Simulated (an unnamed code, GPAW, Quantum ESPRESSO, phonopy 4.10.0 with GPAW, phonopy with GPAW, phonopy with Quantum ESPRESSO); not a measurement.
# KTaTe3 (Pm-3m): modes at Γ in several programs, part 2 of 2

Wanted: relaxed cell and Γ modes of KTaTe3 (Pm-3m), from more than one program.

Quantum ESPRESSO 7.5; DFT LDA, scalar-relativistic, plane waves, JTH PAW pseudopotentials (first level; the others are named where they enter).

So far, highest optical zone-centre mode (no LO-TO term) (cm⁻¹): step 5 (from forces to phonons, Quantum ESPRESSO LDA (own cell)) 187.

The structure was built from a prototype and need not be the compound's stable phase.

## 7. Displaced cells, GPAW LDA (own cell)

Level of this step: DFT LDA, scalar-relativistic, plane waves, GPAW PAW setups (GPAW).

forces.py reads:

```python
import os
import numpy as np
from ase.io import read, write
from gpaw import GPAW, PW, FermiDirac
from glob import glob
from ase.parallel import parprint, world

def calculator(label):
    return GPAW(mode=PW(500), xc='LDA', kpts={'size': (8, 8, 8), 'gamma': True}, occupations=FermiDirac(0.1),
                convergence={'forces': 1e-4, 'density': 1e-7}, maxiter=200, txt=label + '.txt')

forces = []
for name in sorted(glob('POSCAR-*')):
    atoms = read(name, format='vasp')
    atoms.calc = calculator(name.replace('POSCAR', 'disp'))
    forces.append(atoms.get_forces())
    parprint(name, 'energy', round(atoms.get_potential_energy(), 6), 'eV  largest force', round(float(abs(forces[-1]).max()), 5), 'eV/A', flush=True)
if world.rank == 0:
    np.save('forces.npy', np.array(forces))
```

POSCAR reads:

```
K  Ta Te
 1.0000000000000000
     5.3895169000000012    0.0000000000000000    0.0000000000000000
     0.0000000000000000    5.3895169000000012    0.0000000000000000
     0.0000000000000000    0.0000000000000000    5.3895169000000012
 K   Ta  Te 
   1   1   3
Direct
  0.0000000000000000  0.0000000000000000  0.0000000000000000
  0.4999999999999999  0.4999999999999999  0.4999999999999999
  0.4999999999999999  0.4999999999999999  0.0000000000000000
  0.4999999999999999  0.0000000000000000  0.4999999999999999
  0.0000000000000000  0.4999999999999999  0.4999999999999999
```

displace.py reads:

```python
import phonopy
from phonopy.interface.calculator import read_crystal_structure, write_supercells_with_displacements

cell, info = read_crystal_structure('POSCAR', interface_mode='vasp')
ph = phonopy.Phonopy(cell, supercell_matrix=[1, 1, 1], primitive_matrix='P')
ph.generate_displacements(distance=0.02)
write_supercells_with_displacements('vasp', ph.supercell, ph.supercells_with_displacements)
ph.save('phonopy_disp.yaml')
print(len(ph.supercells_with_displacements), 'displaced supercells of', len(ph.supercell), 'atoms')
```

On the command line:

```sh
$ python displace.py
$ mpirun -n 4 gpaw python forces.py
```

The log of the run:

```text
POSCAR-001 energy -25.52438 eV  largest force 0.00806 eV/A
POSCAR-002 energy -25.523335 eV  largest force 0.16251 eV/A
POSCAR-003 energy -25.52313 eV  largest force 0.17546 eV/A
```

Worked out from the results:

* net force left over, by displaced cell: 3.00e-5, 0, 0 eV/Å

The largest force components lie between 0.0081 and 0.18 eV/Å.

## 8. Force constants by phonopy, GPAW LDA (own cell)

phonons.py reads:

```python
import numpy as np
import phonopy

ph = phonopy.load('phonopy_disp.yaml', produce_fc=False, is_nac=False)
f = np.load('forces.npy')
ph.forces = f - f.mean(axis=1, keepdims=True)
ph.produce_force_constants()
ph.symmetrize_force_constants()
ph.run_qpoints([[0, 0, 0]])
print('THz', np.round(ph.qpoints.frequencies[0], 3))
ph.set_irreps([0, 0, 0], degeneracy_tolerance=0.05)
ph.show_irreps()
```

On the command line:

```sh
$ python phonons.py
```

The log of the run:

```text
THz [-0.     0.     0.     0.462  0.462  0.462  0.963  0.963  0.963  1.798
  1.798  1.798  5.694  5.694  5.694]

-------------------------------
  Irreducible representations
-------------------------------
q-point: [0. 0. 0.]
Point group: m-3m
Point group at q-point: m-3m

Original rotation matrices:

     1         2         3         4         5         6
 --------  --------  --------  --------  --------  --------
  1  0  0  -1  0  0   0 -1  0   0  1  0  -1  0  0   1  0  0
  0  1  0   0 -1  0   1  0  0  -1  0  0   0 -1  0   0  1  0
  0  0  1   0  0 -1   0  0  1   0  0 -1   0  0  1   0  0 -1

     7         8         9        10        11        12
 --------  --------  --------  --------  --------  --------
  0  1  0   0 -1  0   1  0  0  -1  0  0   0 -1  0   0  1  0
 -1  0  0   1  0  0   0 -1  0   0  1  0  -1  0  0   1  0  0
  0  0  1   0  0 -1   0  0 -1   0  0  1   0  0 -1   0  0  1

    13        14        15        16        17        18
 --------  --------  --------  --------  --------  --------
 -1  0  0   1  0  0   0  1  0   0 -1  0   0  0  1   0  0 -1
  0  1  0   0 -1  0   1  0  0  -1  0  0   1  0  0  -1  0  0
  0  0 -1   0  0  1   0  0 -1   0  0  1   0  1  0   0 -1  0

    19        20        21        22        23        24
 --------  --------  --------  --------  --------  --------
  0  0  1   0  0 -1   0  0  1   0  0 -1   0  0  1   0  0 -1
  0 -1  0   0  1  0  -1  0  0   1  0  0   0  1  0   0 -1  0
  1  0  0  -1  0  0   0 -1  0   0  1  0  -1  0  0   1  0  0

    25        26        27        28        29        30
 --------  --------  --------  --------  --------  --------
  0  0 -1   0  0  1   0  0 -1   0  0  1   0  0 -1   0  0  1
  1  0  0  -1  0  0   0 -1  0   0  1  0  -1  0  0   1  0  0
  0 -1  0   0  1  0  -1  0  0   1  0  0   0  1  0   0 -1  0

    31        32        33        34        35        36
 --------  --------  --------  --------  --------  --------
  0  0 -1   0  0  1   0  1  0   0 -1  0   1  0  0  -1  0  0
[...]
37        38        39        40        41        42
 --------  --------  --------  --------  --------  --------
[...]
43        44        45        46        47        48
 --------  --------  --------  --------  --------  --------
[...]
Transformation matrix:

 1.000  0.000  0.000
 0.000  1.000  0.000
 0.000  0.000  1.000

Rotation matrices after transformation matrix:

     E         i        C4        S4       C4^2       sgh
 --------  --------  --------  --------  --------  --------
[...]
C4        S4       C4^2       sgh       C2        sgd
 --------  --------  --------  --------  --------  --------
[...]
C4^2       sgh       C2        sgd       C3        S6
 --------  --------  --------  --------  --------  --------
[...]
C2        sgd       C3        S6        C4        S4
 --------  --------  --------  --------  --------  --------
[...]
C3        S6        C2        sgd       C3        S6
 --------  --------  --------  --------  --------  --------
[...]
C4        S4        C3        S6        C4        S4
 --------  --------  --------  --------  --------  --------
[...]
0  1  0   0 -1  0   0  0  1   0  0 -1   0  0  1   0  0 -1
  1  0  0  -1  0  0   1  0  0  -1  0  0   0 -1  0   0  1  0

    C3        S6        C2        sgd       C3        S6
 --------  --------  --------  --------  --------  --------
  0 -1  0   0  1  0  -1  0  0   1  0  0   0 -1  0   0  1  0
  0  0  1   0  0 -1   0  0  1   0  0 -1   0  0 -1   0  0  1
 -1  0  0   1  0  0   0  1  0   0 -1  0   1  0  0  -1  0  0

    C2        sgd       C3        S6        C4        S4
 --------  --------  --------  --------  --------  --------
 -1  0  0   1  0  0   0  1  0   0 -1  0   1  0  0  -1  0  0
  0  0 -1   0  0  1   0  0 -1   0  0  1   0  0 -1   0  0  1
  0 -1  0   0  1  0  -1  0  0   1  0  0   0  1  0   0 -1  0

Character table:

  1 (  -0.000): T1u
    ( 3,   0.0) ( 3, 180.0) ( 1,   0.0) ( 1, 180.0) ( 1, 180.0) ( 1,   0.0)
    ( 1,   0.0) ( 1, 180.0) ( 1, 180.0) ( 1,   0.0) ( 1, 180.0) ( 1,   0.0)
    ( 1, 180.0) ( 1,   0.0) ( 1, 180.0) ( 1,   0.0) ( 0,   0.0) ( 0,   0.0)
    ( 1, 180.0) ( 1,   0.0) ( 0,   0.0) ( 0,   0.0) ( 1,   0.0) ( 1, 180.0)
    ( 0,   0.0) ( 0,   0.0) ( 1, 180.0) ( 1,   0.0) ( 0,   0.0) ( 0,   0.0)
    ( 1,   0.0) ( 1, 180.0) ( 0,   0.0) ( 0,   0.0) ( 1,   0.0) ( 1, 180.0)
    ( 0,   0.0) ( 0,   0.0) ( 1, 180.0) ( 1,   0.0) ( 0,   0.0) ( 0,   0.0)
    ( 1, 180.0) ( 1,   0.0) ( 0,   0.0) ( 0,   0.0) ( 1,   0.0) ( 1, 180.0)

  4 (   0.462): T1u
    ( 3,   0.0) ( 3, 180.0) ( 1,   0.0) ( 1, 180.0) ( 1, 180.0) ( 1,   0.0)
    ( 1,   0.0) ( 1, 180.0) ( 1, 180.0) ( 1,   0.0) ( 1, 180.0) ( 1,   0.0)
    ( 1, 180.0) ( 1,   0.0) ( 1, 180.0) ( 1,   0.0) ( 0,   0.0) ( 0,   0.0)
    ( 1, 180.0) ( 1,   0.0) ( 0,   0.0) ( 0,   0.0) ( 1,   0.0) ( 1, 180.0)
    ( 0,   0.0) ( 0,   0.0) ( 1, 180.0) ( 1,   0.0) ( 0,   0.0) ( 0,   0.0)
    ( 1,   0.0) ( 1, 180.0) ( 0,   0.0) ( 0,   0.0) ( 1,   0.0) ( 1, 180.0)
    ( 0,   0.0) ( 0,   0.0) ( 1, 180.0) ( 1,   0.0) ( 0,   0.0) ( 0,   0.0)
    ( 1, 180.0) ( 1,   0.0) ( 0,   0.0) ( 0,   0.0) ( 1,   0.0) ( 1, 180.0)

  7 (   0.963): T2u
[...]
10 (   1.798): T1u
[...]
13 (   5.694): T1u
    ( 3,   0.0) ( 3, 180.0) ( 1,   0.0) ( 1, 180.0) ( 1, 180.0) ( 1,   0.0)
    ( 1,   0.0) ( 1, 180.0) ( 1, 180.0) ( 1,   0.0) ( 1, 180.0) ( 1,   0.0)
    ( 1, 180.0) ( 1,   0.0) ( 1, 180.0) ( 1,   0.0) ( 0,   0.0) ( 0,   0.0)
    ( 1, 180.0) ( 1,   0.0) ( 0,   0.0) ( 0,   0.0) ( 1,   0.0) ( 1, 180.0)
    ( 0,   0.0) ( 0,   0.0) ( 1, 180.0) ( 1,   0.0) ( 0,   0.0) ( 0,   0.0)
    ( 1,   0.0) ( 1, 180.0) ( 0,   0.0) ( 0,   0.0) ( 1,   0.0) ( 1, 180.0)
    ( 0,   0.0) ( 0,   0.0) ( 1, 180.0) ( 1,   0.0) ( 0,   0.0) ( 0,   0.0)
    ( 1, 180.0) ( 1,   0.0) ( 0,   0.0) ( 0,   0.0) ( 1,   0.0) ( 1, 180.0)
```

Worked out from the results:

```yaml
highest_optical_zone_centre_mode_no_lo_to_term: 189.9 cm⁻¹
lowest_optical_zone_centre_mode: 15.4 cm⁻¹
```

No LO-TO term; unit eigenvectors of the mass-weighted matrix. The modes at Γ (shares of kinetic energy by element, %):

```tsv
mode	frequency (cm⁻¹)	symmetry	K %	Ta %	Te %
1	0.0	T1u	6	30	63
2	0.0	T1u	6	30	64
3	0.0	T1u	6	30	64
4	15.4	T1u	17	45	38
5	15.4	T1u	17	45	38
6	15.4	T1u	17	45	38
7	32.1	T2u	0	0	100
8	32.1	T2u	0	0	100
9	32.1	T2u	0	0	100
10	60.0	T1u	77	3	21
11	60.0	T1u	77	3	21
12	60.0	T1u	77	3	21
13	189.9	T1u	0	22	78
14	189.9	T1u	0	22	78
15	189.9	T1u	0	22	78
```

Displacements in mode 6 (15.4 cm⁻¹), the largest set to 1:
```
K1   0.33  0.01 -1.00
Ta2 -0.26 -0.01  0.77
Te3  0.18  0.01  0.32
Te4  0.18  0.00 -0.55
Te5 -0.11  0.01 -0.55
```

Displacements in mode 13 (189.9 cm⁻¹), the largest set to 1:
```
K1   0.00  0.00  0.02
Ta2  0.00 -0.06 -0.46
Te3  0.00 -0.02  1.00
Te4  0.00  0.13 -0.18
Te5  0.00 -0.02 -0.18
```

The highest optical mode goes from 187.5 cm⁻¹ in the first level to 189.9 cm⁻¹, in a cell 1.0 % smaller, which alone would push it that way. The imaginary modes of the first level are gone.

## 9. The two compared: Quantum ESPRESSO LDA JTH PAW 40 (own cell) and GPAW LDA 500 (own cell)

Both runs label their modes, so like is set beside like.

Worked out from the results:

```
root-mean-square difference : 15.62 cm⁻¹
largest difference          : 29.87 cm⁻¹
```

Optical modes, paired by symmetry label. Frequencies side by side, by row:

```tsv
q (reciprocal lattice)	mode	Quantum ESPRESSO LDA JTH PAW 40 (own cell) (cm⁻¹)	GPAW LDA 500 (own cell) (cm⁻¹)
0 0 0	1	-14.47	15.4
0 0 0	2	-14.47	15.4
0 0 0	3	-14.47	15.4
0 0 0	7	23.97	32.11
0 0 0	8	23.97	32.11
0 0 0	9	23.97	32.11
0 0 0	10	56.54	59.96
0 0 0	11	56.54	59.96
0 0 0	12	56.54	59.96
0 0 0	13	187.5	189.9
0 0 0	14	187.5	189.9
0 0 0	15	187.5	189.9
```

The largest difference on the solved modes is 29.9 cm⁻¹, 16 % of the first level's highest frequency, on a mode that goes from 14i to 15 cm⁻¹.

## 10. Displaced cells, GPAW LDA szp(dzp)

Atomic orbitals (szp(dzp)) on a grid make a smaller and less complete basis than plane waves.

This step: DFT LDA, scalar-relativistic, numerical atomic orbitals (szp(dzp)), GPAW PAW setups (GPAW 26.7.0).

Changes to forces.py since step 7:

```diff
@@ -3,3 +3,3 @@
 from ase.io import read, write
-from gpaw import GPAW, PW, FermiDirac
+from gpaw import GPAW, FermiDirac
 from glob import glob
@@ -8,4 +8,4 @@
 def calculator(label):
-    return GPAW(mode=PW(500), xc='LDA', kpts={'size': (8, 8, 8), 'gamma': True}, occupations=FermiDirac(0.1),
-                convergence={'forces': 1e-4, 'density': 1e-7}, maxiter=200, txt=label + '.txt')
+    return GPAW(mode='lcao', basis='szp(dzp)', h=0.14, xc='LDA', kpts={'size': (8, 8, 8), 'gamma': True},
+                occupations=FermiDirac(0.1), convergence={'density': 1e-7}, maxiter=200, txt=label + '.txt')
```

POSCAR reads:

```
K  Ta Te
 1.0000000000000000
     5.4084318999999992    0.0000000000000000    0.0000000000000000
     0.0000000000000000    5.4084318999999992    0.0000000000000000
     0.0000000000000000    0.0000000000000000    5.4084318999999992
 K   Ta  Te 
   1   1   3
Direct
  0.0000000000000000  0.0000000000000000  0.0000000000000000
  0.5000000000000000  0.5000000000000000  0.5000000000000000
  0.5000000000000000  0.5000000000000000  0.0000000000000000
  0.5000000000000000  0.0000000000000000  0.5000000000000000
  0.0000000000000000  0.5000000000000000  0.5000000000000000
```

displace.py is that of step 7.

On the command line:

```sh
$ python displace.py
$ mpirun -n 4 gpaw python forces.py
```

The log of the run:

```text
POSCAR-001 energy -23.177081 eV  largest force 0.00976 eV/A
POSCAR-002 energy -23.176149 eV  largest force 0.16589 eV/A
POSCAR-003 energy -23.17587 eV  largest force 0.17868 eV/A
```

Worked out from the results:

| Quantity | Value |
| --- | --- |
| net force left over, by displaced cell | 0.00669, 1.00e-5, 0.00853 eV/Å |

The largest force components lie between 0.0098 and 0.18 eV/Å. The forces don't sum to zero: up to 0.0085 eV/Å is left over, a ripple of the grid that the frequencies inherit.

## 11. From forces to phonons, GPAW LDA szp(dzp)

phonons.py is that of step 8.

On the command line:

```sh
$ python phonons.py
```

The log of the run:

```text
THz [-1.078 -1.078 -1.078 -0.555 -0.555 -0.555 -0.    -0.     0.     1.996
  1.996  1.996  5.772  5.772  5.772]

-------------------------------
  Irreducible representations
-------------------------------
q-point: [0. 0. 0.]
Point group: m-3m
Point group at q-point: m-3m

Original rotation matrices:

     1         2         3         4         5         6
 --------  --------  --------  --------  --------  --------
  1  0  0  -1  0  0   0 -1  0   0  1  0  -1  0  0   1  0  0
  0  1  0   0 -1  0   1  0  0  -1  0  0   0 -1  0   0  1  0
  0  0  1   0  0 -1   0  0  1   0  0 -1   0  0  1   0  0 -1

     7         8         9        10        11        12
 --------  --------  --------  --------  --------  --------
[...]
13        14        15        16        17        18
 --------  --------  --------  --------  --------  --------
[...]
37        38        39        40        41        42
[...]
43        44        45        46        47        48
[...]
Transformation matrix:

 1.000  0.000  0.000
 0.000  1.000  0.000
[...]
C2        sgd       C3        S6        C4        S4
[...]
C3        S6        C2        sgd       C3        S6
[...]
C4        S4        C3        S6        C4        S4
[...]
C3        S6        C2        sgd       C3        S6
 --------  --------  --------  --------  --------  --------
[...]
C2        sgd       C3        S6        C4        S4
 --------  --------  --------  --------  --------  --------
[...]
0  0 -1   0  0  1   0  0 -1   0  0  1   0  0 -1   0  0  1
  0 -1  0   0  1  0  -1  0  0   1  0  0   0  1  0   0 -1  0

Character table:

  1 (  -1.078): T1u
    ( 3,   0.0) ( 3, 180.0) ( 1,   0.0) ( 1, 180.0) ( 1, 180.0) ( 1,   0.0)
    ( 1,   0.0) ( 1, 180.0) ( 1, 180.0) ( 1,   0.0) ( 1, 180.0) ( 1,   0.0)
    ( 1, 180.0) ( 1,   0.0) ( 1, 180.0) ( 1,   0.0) ( 0,   0.0) ( 0,   0.0)
[...]
4 (  -0.555): T2u
[...]
7 (  -0.000): T1u
[...]
10 (   1.996): T1u
[...]
13 (   5.772): T1u
[...]
( 0,   0.0) ( 0,   0.0) ( 1, 180.0) ( 1,   0.0) ( 0,   0.0) ( 0,   0.0)
    ( 1, 180.0) ( 1,   0.0) ( 0,   0.0) ( 0,   0.0) ( 1,   0.0) ( 1, 180.0)
```

Worked out from the results:

* highest optical zone-centre mode (no LO-TO term): 192.6 cm⁻¹
* lowest optical zone-centre mode: -35.95 cm⁻¹

No LO-TO term; unit eigenvectors of the mass-weighted matrix. Modes at Γ, with each element's share of the kinetic energy (negative means imaginary):

```tsv
mode	frequency (cm⁻¹)	symmetry	K %	Ta %	Te %
1	-36.0	T1u	11	48	41
2	-36.0	T1u	11	48	41
3	-36.0	T1u	11	48	41
4	-18.5	T2u	0	0	100
5	-18.5	T2u	0	0	100
6	-18.5	T2u	0	0	100
7	0.0	T1u	6	30	63
8	0.0	T1u	6	30	64
9	0.0	T1u	6	30	64
10	66.6	T1u	83	1	16
11	66.6	T1u	83	1	16
12	66.6	T1u	83	1	16
13	192.6	T1u	0	21	79
14	192.6	T1u	0	21	79
15	192.6	T1u	0	21	79
```

Displacements in mode 3 (-36.0 cm⁻¹), the largest set to 1:
```
K1  -0.07  0.96 -1.00
Ta2  0.07 -0.94  0.98
Te3 -0.05  0.69  0.36
Te4 -0.05 -0.35 -0.72
Te5  0.03  0.69 -0.72
```

Displacements in mode 5 (-18.5 cm⁻¹), the largest set to 1:
```
K1   0.00  0.00  0.00
Ta2  0.00  0.00  0.00
Te3  0.00  0.00  0.00
Te4  0.00  0.00  1.00
Te5  0.00  0.00 -1.00
```

The highest optical mode goes from 187 cm⁻¹ in the first level to 193 cm⁻¹ in the same cell.

## 12. Side by side: Quantum ESPRESSO LDA JTH PAW 40 (own cell) and GPAW LDA szp(dzp)

Numbers from this step:

* root-mean-square difference: 24.46 cm⁻¹
* largest difference: 42.49 cm⁻¹

Optical modes, paired by symmetry label. Frequencies side by side, by row:

```tsv
q (reciprocal lattice)	mode	Quantum ESPRESSO LDA JTH PAW 40 (own cell) (cm⁻¹)	GPAW LDA szp(dzp) (cm⁻¹)
0 0 0	1	-14.47	-35.95
0 0 0	2	-14.47	-35.95
0 0 0	3	-14.47	-35.95
0 0 0	7	23.97	-18.52
0 0 0	8	23.97	-18.52
0 0 0	9	23.97	-18.52
0 0 0	10	56.54	66.59
0 0 0	11	56.54	66.59
0 0 0	12	56.54	66.59
0 0 0	13	187.5	192.6
0 0 0	14	187.5	192.6
0 0 0	15	187.5	192.6
```

The largest difference on the solved modes is 42.5 cm⁻¹, 23 % of the first level's highest frequency, on a mode that goes from 24 to 19i cm⁻¹.

## 13. The ladder

Results are set side by side.

Optical modes at the zone centre, no LO-TO term. Levels:

```tsv
level	volume (Å³/atom)	highest (cm⁻¹)	median (cm⁻¹)	lowest optical (cm⁻¹)	imaginary modes
Quantum ESPRESSO LDA JTH PAW 40 (own cell)	31.64	187.5	40.3	-14.5	3
GPAW LDA 500 (own cell)	31.31	189.9	46	15.4	0
GPAW LDA szp(dzp)	31.64	192.6	24	-36	6
```

The highest mode spans 187.5 to 192.6 cm⁻¹ over the rows.

## 14. Summary of results

```json
{
 "space group after relaxation": "Pm-3m",
 "highest and lowest optical mode, Quantum ESPRESSO LDA JTH PAW 40 (own cell)": "188 and -14 cm⁻¹",
 "highest and lowest optical mode, GPAW LDA 500 (own cell)": "190 and 15 cm⁻¹",
 "highest and lowest optical mode, GPAW LDA szp(dzp)": "193 and -36 cm⁻¹",
 "highest optical zone-centre mode (no LO-TO term) (first level)": "187.5 cm⁻¹"
}
```

In words: With Quantum ESPRESSO LDA the optical modes of KTaTe3 at the zone centre run from 14i to 187 cm⁻¹, so the structure is a saddle point at this level. In the first level's cell, GPAW LDA szp(dzp) misses Quantum ESPRESSO LDA JTH PAW 40 by 13 % of its highest frequency (root mean square). Each in its own relaxed cell, GPAW LDA 500 misses Quantum ESPRESSO LDA JTH PAW 40 by 8.3 % of its highest frequency (root mean square). GPAW LDA 500 (own cell) and GPAW LDA szp(dzp) stand 19 % apart by the same measure. Imaginary modes count as negative numbers here; near zero a small change of the force constants moves a frequency far, so these shares overstate differences in soft modes and another measure could rank the levels otherwise. The levels ran on unlike k meshes (6×6×6 and 8×8×8), which enters the differences in a metal. The forces of GPAW LDA szp(dzp) don't sum to zero, a ripple of the grid, which takes part in the differences above. Only Quantum ESPRESSO LDA JTH PAW 40 (own cell) and GPAW LDA szp(dzp) have imaginary modes at the zone centre. These are harmonic frequencies at zero temperature: anharmonic shifts and linewidths and thermal expansion are left out. Spin-orbit coupling is left out, which can matter for the heavy elements here. In a metal the frequencies hang on the k mesh and the smearing, most of all near Kohn anomalies. The unnamed code's run uses PAW files made for PBE under another functional. The structure is a hypothetical one, built on a prototype. The electrons are smeared by 0.1 eV in the forces, which acts like an electron temperature; in a metal or semimetal, modes can move by several per cent with it and with the k mesh.

[Host names and launcher messages were left out of these logs when they were recorded.]

[Logs are printed without paths, hosts, clocks, repeated set-up lines and the standing remarks that a program may print on its own settings, such as how far it seeks lower states.]

[Hosts, paths, dates, database ids (printed as entryN), source tags and the programs' standing remarks are cut or masked in the printed files.]
